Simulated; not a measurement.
# Dielectric response of KF (110) films, part 2 of 3

Wanted: ε of rocksalt KF (110) by finite fields on slabs, and the band edges against the vacuum where run.

Plane-wave DFT, LDA, built-in PAW (set soft_1); PAW set soft_1 (the session's first sound run).

So far, gap on the k-mesh (eV): step 2 (relaxation, 10 atoms, units 5) 4.88; step 7 (field on, atoms free, 10 atoms, field 0.05 V/Å) 4.85; step 8 (relaxing in the field, 10 atoms, field -0.05 V/Å) 4.85; step 10 (relaxing the film, 16 atoms, units 8) 4.98; step 11 (the relaxed film, single point, 16 atoms, units 8) 4.98.

## Step 12: Atoms held, 16 atoms, units 8, field 0.1 V/Å

The input, input.yaml:

```yaml
crystal:
  lattice:
    - [3.78302128, 0.0, 0.0]
    - [0.0, 5.35, 0.0]
    - [0.0, 0.0, 31.2405744777]
  atoms:
    - { symbol: K, position: [0.5, 0.5, 0.3041168793] }
    - { symbol: F, position: [0.5, 0.0, 0.3057441049] }
    - { symbol: K, position: [0.0, 0.0, 0.3573722279] }
    - { symbol: F, position: [0.0, 0.5, 0.3560261033] }
    - { symbol: K, position: [0.5, 0.5, 0.4150020999] }
    - { symbol: F, position: [0.5, 0.0, 0.4160208746] }
    - { symbol: K, position: [0.0, 0.0, 0.4718084926] }
    - { symbol: F, position: [0.0, 0.5, 0.4709177491] }
    - { symbol: K, position: [0.5, 0.5, 0.5281920046] }
    - { symbol: F, position: [0.5, 0.0, 0.5290827155] }
    - { symbol: K, position: [0.0, 0.0, 0.5849977886] }
    - { symbol: F, position: [0.0, 0.5, 0.5839796793] }
    - { symbol: K, position: [0.5, 0.5, 0.6426277738] }
    - { symbol: F, position: [0.5, 0.0, 0.6439731079] }
    - { symbol: K, position: [0.0, 0.0, 0.6958824545] }
    - { symbol: F, position: [0.0, 0.5, 0.6942559442] }
kpoints:
  mp_grid: { grid: [8, 6, 1] }
hamiltonian:
  xc: lda
  pseudopotentials: { kind: paw, paw: { folder: soft_1 }, xc_functional: pbe }
scf:
  occupations: { method: fixed }
  convergence: { dr2_threshold: 1.0e-10 }
efield:
  axis: 3
  dipole_correction: true
  ramp_position: 0.97
  ramp_width: 0.06
  amplitude: 0.1
output:
  write_potential: true
  write_density: true
  volumetric_format: npy
```

Launch:

```console
dft run input.yaml --threads 4 --pin off --max-ram 8192MiB --backend cpu --events-out ev --progress --plain --runs-dir out
```

It took 39 s on 4 threads of Arm Neoverse V2, shared host; peak memory 1.8 GiB.

The dipole is 0.0849 e·Å, and the gap on the mesh 4.303 eV.

## Step 13: Atoms held, 16 atoms, units 8, field -0.1 V/Å

Changes to input.yaml since step 12:

```diff
@@ -35,3 +35,3 @@
   ramp_width: 0.06
-  amplitude: 0.1
+  amplitude: -0.1
 output:
```

The job ended after 37 s (4 threads; peak memory 1.8 GiB; 2.4 min of CPU time).

The dipole is -0.0849 e·Å, and the gap on the mesh 4.303 eV.

## Step 14: Response with the atoms held, 16 atoms, units 8

This step: plane-wave DFT, LDA, built-in PAW (set soft_1); response to a field along the normal, atoms held; PAW set soft_1.

Local field over the applied field, running mean. From the potentials at -0.1 and 0.1 V/Å; running mean over 1.892 Å, taken twice. The local field over applied field by z:

```tsv
z (Å)	local field over applied field
5	1.000
6	0.996
7	0.966
8	0.830
9	0.602
10	0.462
11	0.465
12	0.492
13	0.488
14	0.481
15	0.485
16	0.486
17	0.481
18	0.485
19	0.494
20	0.473
21	0.454
22	0.554
23	0.779
24	0.946
25	0.993
26	0.999
```

The induced dipole is that of a conductor 7.59 Å thick.

## Step 15: Relaxing the film, 24 atoms, units 12

This step: plane-wave DFT, LDA, built-in PAW (set soft_1); PAW set soft_1.

System of this step: KF (110), 12 units. The cell holds 24 atoms: 12 K and 12 F. Its edges and angles: a = 3.783 Å, b = 5.350 Å, c = 38.807 Å, α = 90.0°, β = 90.0°, γ = 90.0°. It derives from KF (rocksalt KF). Vacuum lies along c.

The input, input.yaml:

```yaml
crystal:
  lattice:
    - [3.78302128, 0.0, 0.0]
    - [0.0, 5.35, 0.0]
    - [0.0, 0.0, 38.8066170364]
  atoms:
    - { symbol: K, position: [0.5, 0.5, 0.2319192109] }
    - { symbol: F, position: [0.5, 0.0, 0.2319192109] }
    - { symbol: K, position: [0.0, 0.0, 0.2806611725] }
    - { symbol: F, position: [0.0, 0.5, 0.2806611725] }
    - { symbol: K, position: [0.5, 0.5, 0.3294031342] }
    - { symbol: F, position: [0.5, 0.0, 0.3294031342] }
    - { symbol: K, position: [0.0, 0.0, 0.3781450959] }
    - { symbol: F, position: [0.0, 0.5, 0.3781450959] }
    - { symbol: K, position: [0.5, 0.5, 0.4268870575] }
    - { symbol: F, position: [0.5, 0.0, 0.4268870575] }
    - { symbol: K, position: [0.0, 0.0, 0.4756290192] }
    - { symbol: F, position: [0.0, 0.5, 0.4756290192] }
    - { symbol: K, position: [0.5, 0.5, 0.5243709808] }
    - { symbol: F, position: [0.5, 0.0, 0.5243709808] }
    - { symbol: K, position: [0.0, 0.0, 0.5731129425] }
    - { symbol: F, position: [0.0, 0.5, 0.5731129425] }
    - { symbol: K, position: [0.5, 0.5, 0.6218549041] }
    - { symbol: F, position: [0.5, 0.0, 0.6218549041] }
    - { symbol: K, position: [0.0, 0.0, 0.6705968658] }
    - { symbol: F, position: [0.0, 0.5, 0.6705968658] }
    - { symbol: K, position: [0.5, 0.5, 0.7193388275] }
    - { symbol: F, position: [0.5, 0.0, 0.7193388275] }
    - { symbol: K, position: [0.0, 0.0, 0.7680807891] }
    - { symbol: F, position: [0.0, 0.5, 0.7680807891] }
kpoints:
  mp_grid: { grid: [8, 6, 1] }
hamiltonian:
  xc: lda
  pseudopotentials: { kind: paw, paw: { folder: soft_1 }, xc_functional: pbe }
scf:
  occupations: { method: fixed }
  convergence: { dr2_threshold: 1.0e-09 }
efield:
  axis: 3
  dipole_correction: true
  ramp_position: 0.97
  ramp_width: 0.06
relax:
  f_tol: 0.003
  max_steps: 100
output:
  write_potential: true
  write_density: true
  volumetric_format: npy
```

It took 6.3 min on 4 threads; peak memory 2.4 GiB; 25 min of CPU time.

The steps of the relaxation:

```tsv
step	energy less that of the first step (eV)	largest force component (eV/Å)
1	0.0000	0.4350
2	-0.2343	0.1766
3	-0.3496	0.0806
4	-0.4381	0.0986
5	-0.4817	0.1052
6	-0.4934	0.0133
7	-0.4937	0.0035
8	-0.4937	0.0004
```

Forces are held to the 4 operations that the run works with; a distortion that breaks them can't arise in this run.

The atoms that moved most (Å):

```tsv
atom	dx	dy	dz	length
F2	0.000	0.000	0.790	0.790
F24	0.000	0.000	-0.790	0.790
K23	0.000	0.000	-0.741	0.741
K1	0.000	0.000	0.741	0.741
K3	0.000	0.000	0.511	0.511
K21	0.000	0.000	-0.511	0.511
F22	0.000	0.000	-0.472	0.472
F4	0.000	0.000	0.472	0.472
```

The electron's electrostatic potential energy less the highest filled level oscillates, so the rows of the table below give means over windows of 1.72 Å about each position, cut where the curve ends. Its maxima inside the range that stand out by 2 % of the span (Å: eV): 11.6: 0.999, 13.2: 1.04, 14.9: 1.03, 16.8: 1.03, 18.5: 1.03, 20.3: 1.03, 22.0: 1.03, 23.9: 1.03, 25.6: 1.04, 27.2: 0.999. Its minima: 10.6: 0.0853, 12.4: 0.872, 14.1: 0.588, 15.8: 0.662, 17.7: 0.654, 19.4: 0.640, 21.1: 0.654, 23.0: 0.662, 24.7: 0.588, 26.4: 0.872, 28.2: 0.0853.

Running mean over 1.892 Å of the planar mean; the ramp of the sawtooth is left out. The electron's electrostatic potential energy less the highest filled level by z; means over each step:

```tsv
z (Å)	electron's electrostatic potential energy less the highest filled level (eV)
4.31	6.01
6.03	6.01
7.75	5.72
9.47	1.82
11.19	0.609
12.91	0.929
14.63	0.812
16.35	0.840
18.07	0.838
19.79	0.829
21.51	0.836
23.23	0.835
24.95	0.807
26.67	0.934
28.39	0.548
30.11	3.88
31.83	5.99
33.55	6.01
35.27	6.01
```

The relaxation took 8 steps and lowered the energy by 0.49 eV; the largest force on the free atoms ends at 4.5e-4 eV/Å.

The gap is 5.00 eV, with the valence edge 6.01 eV and the conduction edge 1.01 eV under the upper vacuum level.

## Step 16: Comparing the runs

Times are for 4 threads of Arm Neoverse V2, shared host. The series side by side:

```tsv
no.	units	gap by band count (eV)	ionisation energy, upper face (eV)	electron affinity, upper face (eV)	time	memory (GiB)
1	5	4.883	5.981	1.098	57 s	0.96
2	8	4.985	6.008	1.023	2.1 min	1.5
3	12	5.000	6.009	1.009	6.3 min	2.4
```

The valence density, planar mean (5) oscillates, so the rows of the table below give means over windows of 1.7 Å about each position, cut where the curve ends. Its maxima inside the range that stand out by 2 % of the span (Å: e/Å³): 9.4: 0.793, 10.9: 0.796, 12.8: 0.795, 14.6: 0.796, 16.2: 0.793. Its minima: 10.1: 0.221, 11.9: 0.154, 13.6: 0.154, 15.5: 0.221.

The runs together. Valence density, planar mean against z; means over each step:

```tsv
z (Å)	5 (e/Å³)	8 (e/Å³)	12 (e/Å³)
5.95	4.2e-5	2.5e-5	1.2e-5
7.65	0.0155	0.00761	0.00310
9.35	0.455	0.438	0.395
11.05	0.461	0.468	0.480
12.75	0.454	0.450	0.433
14.45	0.458	0.457	0.449
16.15	0.460	0.448	0.437
17.85	0.0204	0.452	0.439
19.55	5.2e-5	0.427	0.434
21.25	0	0.487	0.436
22.95	0	0.0857	0.428
24.65	0	1.8e-4	0.430
```

## Step 17: The relaxed film, single point, 24 atoms, units 12

The input, input.yaml:

```yaml
crystal:
  lattice:
    - [3.78302128, 0.0, 0.0]
    - [0.0, 5.35, 0.0]
    - [0.0, 0.0, 38.8066170364]
  atoms:
    - { symbol: K, position: [0.5, 0.5, 0.2510147167] }
    - { symbol: F, position: [0.5, 0.0, 0.2522838289] }
    - { symbol: K, position: [0.0, 0.0, 0.2938338645] }
    - { symbol: F, position: [0.0, 0.5, 0.29283425] }
    - { symbol: K, position: [0.5, 0.5, 0.3403098775] }
    - { symbol: F, position: [0.5, 0.0, 0.3409919391] }
    - { symbol: K, position: [0.0, 0.0, 0.385942698] }
    - { symbol: F, position: [0.0, 0.5, 0.3854636569] }
    - { symbol: K, position: [0.5, 0.5, 0.4314204792] }
    - { symbol: F, position: [0.5, 0.0, 0.4317675401] }
    - { symbol: K, position: [0.0, 0.0, 0.4772833566] }
    - { symbol: F, position: [0.0, 0.5, 0.4769928512] }
    - { symbol: K, position: [0.5, 0.5, 0.5227166581] }
    - { symbol: F, position: [0.5, 0.0, 0.5230071237] }
    - { symbol: K, position: [0.0, 0.0, 0.5685794749] }
    - { symbol: F, position: [0.0, 0.5, 0.5682325553] }
    - { symbol: K, position: [0.5, 0.5, 0.6140575057] }
    - { symbol: F, position: [0.5, 0.0, 0.6145362443] }
    - { symbol: K, position: [0.0, 0.0, 0.6596899297] }
    - { symbol: F, position: [0.0, 0.5, 0.6590082844] }
    - { symbol: K, position: [0.5, 0.5, 0.7061662312] }
    - { symbol: F, position: [0.5, 0.0, 0.707165554] }
    - { symbol: K, position: [0.0, 0.0, 0.7489850412] }
    - { symbol: F, position: [0.0, 0.5, 0.7477163389] }
kpoints:
  mp_grid: { grid: [8, 6, 1] }
hamiltonian:
  xc: lda
  pseudopotentials: { kind: paw, paw: { folder: soft_1 }, xc_functional: pbe }
scf:
  occupations: { method: fixed }
  convergence: { dr2_threshold: 1.0e-09 }
efield:
  axis: 3
  dipole_correction: true
  ramp_position: 0.97
  ramp_width: 0.06
output:
  eigenvalues: true
  dos: { projected: true, e_range: [-7, 7] }
  write_potential: true
  write_density: true
  volumetric_format: npy
checkpoint:
  write: end12.run
  compress: false
  write_wavefunctions: false
```

Elapsed: 84 s, on 4 threads; peak memory 3 GiB; 5.5 min of CPU time.

The electron's electrostatic potential energy less the highest filled level oscillates, so the rows of the table below give means over windows of 1.72 Å about each position, cut where the curve ends. Its maxima inside the range that stand out by 2 % of the span (Å: eV): 11.6: 0.999, 13.2: 1.04, 14.9: 1.03, 16.8: 1.03, 18.5: 1.03, 20.3: 1.03, 22.0: 1.03, 23.9: 1.03, 25.6: 1.04, 27.2: 0.999. Its minima: 10.6: 0.0853, 12.4: 0.872, 14.1: 0.588, 15.8: 0.662, 17.7: 0.654, 19.4: 0.640, 21.1: 0.654, 23.0: 0.662, 24.7: 0.588, 26.4: 0.872, 28.2: 0.0853.

Running mean over 1.892 Å of the planar mean; the ramp of the sawtooth is left out. Electron's electrostatic potential energy less the highest filled level against z; means over each step:

(Unchanged from step 15.)

The gap is 5.00 eV, with the valence edge 6.01 eV and the conduction edge 1.01 eV under the upper vacuum level.

## Step 18: Single point, 24 atoms, units 12, field 0.1 V/Å

Changes to input.yaml since step 17:

```diff
@@ -37,3 +37,3 @@
   occupations: { method: fixed }
-  convergence: { dr2_threshold: 1.0e-09 }
+  convergence: { dr2_threshold: 1.0e-10 }
 efield:
@@ -43,5 +43,4 @@
   ramp_width: 0.06
+  amplitude: 0.1
 output:
-  eigenvalues: true
-  dos: { projected: true, e_range: [-7, 7] }
   write_potential: true
@@ -49,5 +48 @@
   volumetric_format: npy
-checkpoint:
-  write: end12.run
-  compress: false
-  write_wavefunctions: false
```

It took 87 s on 4 threads; peak memory 3 GiB; 5.7 min of CPU time.

The dipole is 0.126 e·Å, and the gap on the mesh 3.959 eV.

## Step 19: Atoms held, 24 atoms, units 12, field -0.1 V/Å

Changes to input.yaml since step 18:

```diff
@@ -43,3 +43,3 @@
   ramp_width: 0.06
-  amplitude: 0.1
+  amplitude: -0.1
 output:
```

The job ended after 87 s (4 threads; peak memory 3 GiB; 5.7 min of CPU time).

The dipole is -0.126 e·Å, and the gap on the mesh 3.959 eV.

## Step 20: Response with the atoms held, 24 atoms, units 12

This step: plane-wave DFT, LDA, built-in PAW (set soft_1); response to a field along the normal, atoms held; PAW set soft_1.

Local field over the applied field, running mean. From the potentials at -0.1 and 0.1 V/Å; running mean over 1.892 Å, taken twice. Local field over applied field against z:

z (Å), local field over applied field and a bar from the least value:
```
        5      1.000 ##############################
        6      0.998 ##############################
        7      0.979 #############################
        8      0.875 #######################
        9      0.656 ###########
       10      0.481 #
       11      0.457 
       12      0.488 ##
       13      0.491 ##
       14      0.482 ##
       15      0.483 ##
       16      0.486 ##
       17      0.485 ##
       18      0.484 ##
       19      0.485 ##
       20      0.485 ##
       21      0.484 ##
       22      0.485 ##
       23      0.486 ##
       24      0.482 ##
       25      0.483 ##
       26      0.493 ##
       27      0.483 ##
       28      0.453 
       29      0.503 ###
       30      0.702 ##############
       31      0.906 #########################
       32      0.986 #############################
       33      0.998 ##############################
       34      1.000 ##############################
```

The induced dipole is that of a conductor 11.24 Å thick.

## Step 21: Field on, atoms free, 24 atoms, units 12, field 0.05 V/Å

This step: plane-wave DFT, LDA, built-in PAW (set soft_1); PAW set soft_1.

The same pair of relaxations in the field for this thickness.

Changes to input.yaml since step 19:

```diff
@@ -43,3 +43,6 @@
   ramp_width: 0.06
-  amplitude: -0.1
+  amplitude: 0.05
+relax:
+  f_tol: 0.0006
+  max_steps: 70
 output:
```

The job ended after 3.8 min (4 threads; peak memory 2.4 GiB; 15 min of CPU time).

Step by step:

```tsv
step	energy less that of the first step (eV)	largest force component (eV/Å)
1	0.0000	0.0290
2	-0.0002	0.0311
3	-0.0006	0.0193
4	-0.0010	0.0010
5	-0.0010	0.0003
```

The run keeps the 4 symmetry operations that it works with, so distortions that break them were not tested.

Final coordinates:

```xyz
24
Lattice="3.7830 0.0000 0.0000 0.0000 5.3500 0.0000 0.0000 0.0000 38.8066" Properties=species:S:1:pos:R:3
K     1.8915    2.6750    9.7467
F     1.8915    0.0000    9.7840
K     0.0000    0.0000   11.4025
F     0.0000    2.6750   11.3641
K     1.8915    2.6750   13.2107
F     1.8915    0.0000   13.2282
K     0.0000    0.0000   14.9789
F     0.0000    2.6750   14.9570
K     1.8915    2.6750   16.7453
F     1.8915    0.0000   16.7521
K     0.0000    0.0000   18.5243
F     0.0000    2.6750   18.5081
K     1.8915    2.6750   20.2875
F     1.8915    0.0000   20.2936
K     0.0000    0.0000   22.0681
F     0.0000    2.6750   22.0479
K     1.8915    2.6750   23.8310
F     1.8915    0.0000   23.8466
K     0.0000    0.0000   25.6049
F     0.0000    2.6750   25.5693
K     1.8915    2.6750   27.4039
F     1.8915    0.0000   27.4430
K     0.0000    0.0000   29.0716
F     0.0000    2.6750   29.0102
```

The relaxation took 5 steps and lowered the energy by 9.9e-4 eV; the largest force on the free atoms ends at 2.8e-4 eV/Å.

The dipole is 0.103 e·Å, and the gap on the mesh 4.794 eV.

## Step 22: Relaxing in the field, 24 atoms, units 12, field -0.05 V/Å

Changes to input.yaml since step 21:

```diff
@@ -43,3 +43,3 @@
   ramp_width: 0.06
-  amplitude: 0.05
+  amplitude: -0.05
 relax:
```

It took 3.2 min on 4 threads; peak memory 2.4 GiB.

[end of part 2 of 3]

[Logs are printed without paths, hosts, clocks, repeated set-up lines and the standing remarks that a program may print on its own settings, such as how far it seeks lower states.]

[Hosts, paths, dates, database ids (printed as entryN), source tags and the programs' standing remarks are cut or masked in the printed files.]

[Maps of the electrostatic potential energy from the program leave out the sawtooth potential of an applied field or a dipole correction, so their vacuum need not be flat; planar profiles and work functions include it.]
